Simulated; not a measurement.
# Simulated STM of Cr monolayer on Ni(100), started antiferromagnetic, part 3 of 3

Aim: Tersoff-Hamann images and vacuum spectra of Cr monolayer on Ni(100), started antiferromagnetic.

Plane-wave DFT, PBE, built-in PAW (the session's first sound run).

So far, work function, upper face (eV): step 2 (relaxation, PBE) 4.91; step 3 (images and spectra, PBE) 4.93; step 4 (another functional: hamiltonian.xc = "r2scan") 4.86.

**5. Another functional: hamiltonian.xc = "lda"**

This step: plane-wave DFT, LDA, built-in PAW; Tersoff-Hamann images, but for the change named below.

The geometry is kept and the functional is LDA; other changes against the main runs: but for the change named below files.

The input, input.yaml:

```yaml
crystal:
  lattice:
    - [3.52, 0.0, 0.0]
    - [0.0, 3.52, 0.0]
    - [0.0, 0.0, 24.04]
  atoms:
    - { symbol: Ni, position: [0.0, 0.0, 0.353577371], spin: 0.7 }
    - { symbol: Ni, position: [0.5, 0.5, 0.353577371], spin: 0.7 }
    - { symbol: Ni, position: [0.0, 0.5, 0.4267886855], spin: 0.7 }
    - { symbol: Ni, position: [0.5, 0.0, 0.4267886855], spin: 0.7 }
    - { symbol: Ni, position: [0.0, 0.0, 0.499846833], spin: 0.7 }
    - { symbol: Ni, position: [0.5, 0.5, 0.5002163876], spin: 0.7 }
    - { symbol: Ni, position: [0.0, 0.5, 0.573732524], spin: 0.7 }
    - { symbol: Ni, position: [0.5, 0.0, 0.573732524], spin: 0.7 }
    - { symbol: Cr, position: [0.0, 0.0, 0.6508383904], spin: 3.0 }
    - { symbol: Cr, position: [0.5, 0.5, 0.6510813082], spin: -3.0 }
magnetization:
  spin_polarized: true
kpoints:
  mp_grid: { grid: [18, 18, 1] }
hamiltonian:
  xc: lda
scf:
  occupations: { method: fermi_dirac, width: 0.05 }
  convergence: { dr2_threshold: 1.0e-09 }
  n_extra_bands: 22
efield:
  axis: 3
  dipole_correction: true
  ramp_position: 0.97
  ramp_width: 0.06
output:
  band_densities: [{ e_range: [-0.7, 0] }, { e_range: [0, 0.7] }]
  write_potential: true
  write_density: true
  volumetric_format: npy
```

Launch:

```console
> dft run input.yaml --threads 4 --pin off --max-ram 12288MiB --backend cpu --events-out ev --progress --plain --runs-dir out
```

Run time: 6.7 min. Hardware: 4 threads of Arm Neoverse V1, shared host; peak memory 3.5 GiB.

This step gave:

* energy at zero smearing: -52827.1968 eV
* total moment: 4.643 μB
* work function, upper face: 5.238 eV
* work function, lower face: 5.265 eV
* dipole along the normal: 0.001864 e·Å
* decay constant at -0.7 V: 1.223 Å⁻¹
* decay constant at +0.7 V: 1.166 Å⁻¹
* step between the vacuum levels: -0.02723 eV

Tip height over the top atom over a1 and a2. Constant current at the density 9.020e-04 e/Å^3, sample bias -0.7 V.

Ten even steps from '_' (2.992 Å) to '@' (3.011 Å):
```
@@@@%%##**++==--::..__________..::--==++**##%%@@
%%%%%%##**++==--::....______....::--==++**##%%%%
%%####****++==--::::..........::::--==++****####
##******++====--::::::......::::::--====++******
++++++++======------::::::::::------======++++++
============--------------------------==========
--------------======================------------
::::::::::----====++++++++++++++====----::::::::
......::::----==++++**********++++==----::::....
____....::::--==++****######****++==--::::....__
______....::--==++**##########**++==--::....____
______....::--==++**####%%####**++==--::....____
______....::--==++**##########**++==--::....____
____....::::--==++****######****++==--::::....__
......::::----==++++**********++++==----::::....
::::::::::----====++++++++++++++====----::::::::
--------------======================------------
============--------------------------==========
++++++++======------::::::::::------======++++++
##******++====--::::::......::::::--====++******
%%####****++==--::::..........::::--==++****####
%%%%%%##**++==--::....______....::--==++**##%%%%
@@@@%%##**++==--::..__________..::--==++**##%%@@
@@@@%%%%##++==--::..__________..::--==++##%%%%@@
```
Columns: a1 from 0 to 0.958; rows upwards: a2 from 0 to 0.958.

Tip height over the top atom over a1 and a2. Constant current at the density 8.963e-04 e/Å^3, sample bias -0.7 V, tip polarisation 0.4 along the up spin.

Ten even steps from '_' (2.968 Å) to '@' (3.047 Å):
```
@@@@@@%%%%##**++==----::::::----==++**##%%%%@@@@
@@@@@@%%####**++==----::::::----==++**####%%@@@@
%%%%%%%%##**++====--::::::::::--====++**##%%%%%%
%%%%####****++==----::::::::::----==++****####%%
######****++==----::::......::::----==++****####
******++++==----::::..........::::----==++++****
++++++====----::::..............::::----====++++
========----::::....__________....::::----======
----------::::....______________....::::--------
------::::::....__________________....::::::----
::::::::::......__________________......::::::::
::::::::::......__________________......::::::::
::::::::::......__________________......::::::::
------::::::....__________________....::::::----
----------::::....______________....::::--------
========----::::....__________....::::----======
++++++====----::::..............::::----====++++
******++++==----::::..........::::----==++++****
######****++==----::::......::::----==++****####
%%%%####****++==----::::::::::----==++****####%%
%%%%%%%%##**++====--::::::::::--====++**##%%%%%%
@@@@@@%%####**++==----::::::----==++**####%%@@@@
@@@@@@%%%%##**++==----::::::----==++**##%%%%@@@@
@@@@@@%%%%##**++==----::::::----==++**##%%%%@@@@
```
Columns: a1 from 0 to 0.958; rows upwards: a2 from 0 to 0.958.

Tip height over the top atom over a1 and a2. Constant current at the density 5.004e-04 e/Å^3, sample bias +0.7 V.

Values in Å, 12 rows by 16 columns, each cell a mean:
```
3.028 3.026 3.020 3.013 3.002 2.991 2.980 2.974 2.972 2.975 2.984 2.994 3.006 3.015 3.023 3.026
3.020 3.019 3.016 3.011 3.002 2.995 2.987 2.982 2.981 2.983 2.990 2.997 3.006 3.012 3.017 3.020
3.008 3.008 3.007 3.005 3.003 3.000 2.996 2.994 2.993 2.994 2.998 3.001 3.004 3.006 3.007 3.007
2.992 2.993 2.996 2.999 3.001 3.003 3.004 3.004 3.004 3.004 3.003 3.002 3.000 2.998 2.994 2.993
2.977 2.980 2.985 2.992 2.999 3.004 3.008 3.010 3.011 3.009 3.007 3.003 2.996 2.990 2.983 2.979
2.970 2.973 2.980 2.988 2.998 3.004 3.010 3.013 3.013 3.012 3.008 3.003 2.994 2.986 2.977 2.972
2.972 2.975 2.982 2.989 2.998 3.004 3.009 3.012 3.013 3.011 3.008 3.003 2.995 2.987 2.979 2.974
2.984 2.986 2.990 2.995 3.000 3.004 3.006 3.007 3.008 3.007 3.006 3.003 2.998 2.994 2.988 2.985
3.000 3.000 3.001 3.002 3.002 3.001 3.000 2.999 2.998 2.999 3.001 3.002 3.002 3.002 3.001 3.000
3.014 3.014 3.012 3.008 3.003 2.998 2.991 2.988 2.987 2.989 2.994 2.999 3.005 3.009 3.013 3.014
3.025 3.023 3.018 3.012 3.002 2.993 2.983 2.978 2.976 2.979 2.987 2.995 3.006 3.014 3.020 3.024
3.029 3.027 3.021 3.013 3.001 2.991 2.978 2.972 2.970 2.973 2.983 2.993 3.006 3.016 3.024 3.028
```
Columns: a1 from 0 to 0.958; rows upwards: a2 from 0 to 0.958.

Tip height over the top atom over a1 and a2. Constant current at the density 5.097e-04 e/Å^3, sample bias +0.7 V, tip polarisation 0.4 along the up spin.

Ten even steps from '0' (2.93 Å) to '9' (3.10 Å):
```
999987654332223345678999
999887654322222345678899
998877654322222345677889
888776544322222344567788
777765543221112234556777
666655433211111233455666
555544332211111223344555
444443322110001122334444
333332221100000112223333
332222111000000011122223
222221110000000001112222
222221110000000001112222
222221110000000001112222
332222111000000011122223
333332221100000112223333
444443322110001122334444
555544332211111223344555
666655433211111233455666
777765543221112234556777
888776544322222344567788
998877654322222345677889
999887654322222345678899
999987654332223345678999
999987654332223345678999
```
Columns: a1 from 0 to 0.958; rows upwards: a2 from 0 to 0.958.

Site moment by atom:

| atom | site moment (μB) |
| --- | --- |
| Ni1 | 0.78 |
| Ni2 | 0.73 |
| Ni3 | 0.69 |
| Ni4 | 0.69 |
| Ni5 | 0.57 |
| Ni6 | 0.59 |
| Ni7 | 0.36 |
| Ni8 | 0.36 |
| Cr9 | 2.25 |
| Cr10 | -2.19 |

The work function comes to 5.24 eV, +0.31 eV from the first level.

**6. The same run with other settings**

This step: plane-wave DFT, PBE, built-in PAW; Tersoff-Hamann images.

A run with a changed input: it repeats the earlier run that gave the images with kpoints.mp_grid.grid from [18, 18, 1] to [4, 4, 1]; its output block differs too.

input.yaml: that of step 5 with these lines changed.

```diff
@@ -19,5 +19,5 @@
 kpoints:
-  mp_grid: { grid: [18, 18, 1] }
+  mp_grid: { grid: [4, 4, 1] }
 hamiltonian:
-  xc: lda
+  xc: pbe
 scf:
```

Run time: 28 s. Hardware: 4 threads; peak memory 1.1 GiB; 1.7 min of CPU time.

| quantity | this run | earlier run | difference |
| --- | --- | --- | --- |
| work function, upper face (eV) | 4.882 | 4.931 | -0.049 |
| work function, lower face (eV) | 4.834 | 4.907 | -0.073 |
| dipole along the normal (e·Å) | -0.003275 | -0.001577 | -0.0017 |
| total moment (μB) | 4.937 | 4.912 | 0.025 |
| decay constant at -0.7 V (Å⁻¹) | 1.195 | 1.187 | 0.0077 |
| corrugation at -0.7 V, setpoint from 3 Å (Å) | 0.03885 | 0.02088 | 0.018 |
| corrugation at -0.7 V, setpoint from 3 Å, polarised tip (Å) | 0.1346 | 0.1066 | 0.028 |
| decay constant at +0.7 V (Å⁻¹) | 1.123 | 1.115 | 0.0086 |
| corrugation at +0.7 V, setpoint from 3 Å (Å) | 0.05246 | 0.04228 | 0.010 |

What moves beyond 0.01 in its unit (for the dipole 0.5 % and 5e-5 e·Å, for corrugations under 0.1 Å a tenth of their size): dipole along the normal (-0.0017 e·Å), work function, lower face (-0.0733 eV), corrugation at -0.7 V, setpoint from 3 Å (+0.018 Å), work function, upper face (-0.0485 eV) and corrugation at -0.7 V, setpoint from 3 Å, polarised tip (+0.0279 Å), among others.

The change shows in the results, which are not taken further.

**7. A changed input**

Another changed input: it repeats the earlier run that gave the images with scf.eigensolver.kind to davidson, scf.occupations.method from fermi_dirac to cold and scf.occupations.width from 0.05 to 0.3; its output block differs too.

input.yaml: that of step 6 with these lines changed.

```diff
@@ -19,3 +19,3 @@
 kpoints:
-  mp_grid: { grid: [4, 4, 1] }
+  mp_grid: { grid: [18, 18, 1] }
 hamiltonian:
@@ -23,5 +23,6 @@
 scf:
-  occupations: { method: fermi_dirac, width: 0.05 }
+  occupations: { method: cold, width: 0.3 }
   convergence: { dr2_threshold: 1.0e-09 }
   n_extra_bands: 22
+  eigensolver: { kind: davidson }
 efield:
```

Wall time 9.9 min (4 threads); peak memory 3.1 GiB.

| quantity | this run | earlier run | difference |
| --- | --- | --- | --- |
| work function, upper face (eV) | 4.982 | 4.931 | 0.052 |
| work function, lower face (eV) | 4.892 | 4.907 | -0.016 |
| dipole along the normal (e·Å) | -0.006202 | -0.001577 | -0.0046 |
| total moment (μB) | 5.157 | 4.912 | 0.25 |
| decay constant at -0.7 V (Å⁻¹) | 1.193 | 1.187 | 0.0055 |
| corrugation at -0.7 V, setpoint from 3 Å (Å) | 0.01956 | 0.02088 | -0.0013 |
| corrugation at -0.7 V, setpoint from 3 Å, polarised tip (Å) | 0.1061 | 0.1066 | -5.4e-4 |
| decay constant at +0.7 V (Å⁻¹) | 1.118 | 1.115 | 0.0036 |
| corrugation at +0.7 V, setpoint from 3 Å (Å) | 0.03874 | 0.04228 | -0.0035 |

What moves beyond 0.01 in its unit (for the dipole 0.5 % and 5e-5 e·Å, for corrugations under 0.1 Å a tenth of their size): dipole along the normal (-0.00463 e·Å), total moment (+0.245 μB), work function, upper face (+0.0518 eV) and work function, lower face (-0.0157 eV).

The change shows in the results, which are not taken further.

**8. Results**

| Item | Value |
| --- | --- |
| work function | 4.93 eV |
| filled states, sample bias -0.2 V, setpoint the mean density at 3 Å | corrugation 0.055 Å, highest over Cr |
| filled states, sample bias -0.2 V, setpoint the mean density at 5 Å | corrugation 0.025 Å, highest over Cr |
| filled states, sample bias -0.7 V, setpoint the mean density at 3 Å | corrugation 0.021 Å, highest over Cr |
| filled states, sample bias -0.7 V, setpoint the mean density at 5 Å | corrugation 0.0044 Å, too flat to name a site |
| filled states, sample bias -1.5 V, setpoint the mean density at 3 Å | corrugation 0.016 Å, highest over Ni |
| filled states, sample bias -1.5 V, setpoint the mean density at 5 Å | corrugation 0.0060 Å, too flat to name a site |
| empty states, sample bias +0.2 V, setpoint the mean density at 3 Å | corrugation 0.028 Å, highest 0.7 Å off the nearest upper atom (Cr) |
| empty states, sample bias +0.2 V, setpoint the mean density at 5 Å | corrugation 0.010 Å, highest over Cr |
| empty states, sample bias +0.7 V, setpoint the mean density at 3 Å | corrugation 0.042 Å, highest over Cr |
| empty states, sample bias +0.7 V, setpoint the mean density at 5 Å | corrugation 0.0029 Å, too flat to name a site |
| empty states, sample bias +1.5 V, setpoint the mean density at 3 Å | corrugation 0.090 Å, highest over Cr |
| empty states, sample bias +1.5 V, setpoint the mean density at 5 Å | corrugation 0.014 Å, highest over Cr |

What this shows: The bright spots lie over Cr or, by bias and height, over Ni in the filled states and over a point to the side of Cr or, by bias and height, over Cr in the empty states, with corrugations from 0.0029 to 0.090 Å. Between 3 and 5 Å the density falls as exp(−2κz) with κ from 1.11 to 1.21 Å⁻¹, so the current drops by a factor of 9.3 to 11 per ångström. A spin-polarised tip changes the corrugation; over all biases run the largest change is from 0.042 to 0.18 Å. The Tersoff-Hamann model takes an s-wave tip and leaves out forces between tip and sample. The in-plane cell was held at the value typed in, not relaxed. The magnetic order is the one reached from the typed start; other orders were not compared.

[Logs are printed without paths, hosts, clocks, repeated set-up lines and the standing remarks that a program may print on its own settings, such as how far it seeks lower states.]

[Hosts, paths, dates, database ids (printed as entryN), source tags and the programs' standing remarks are cut or masked in the printed files.]
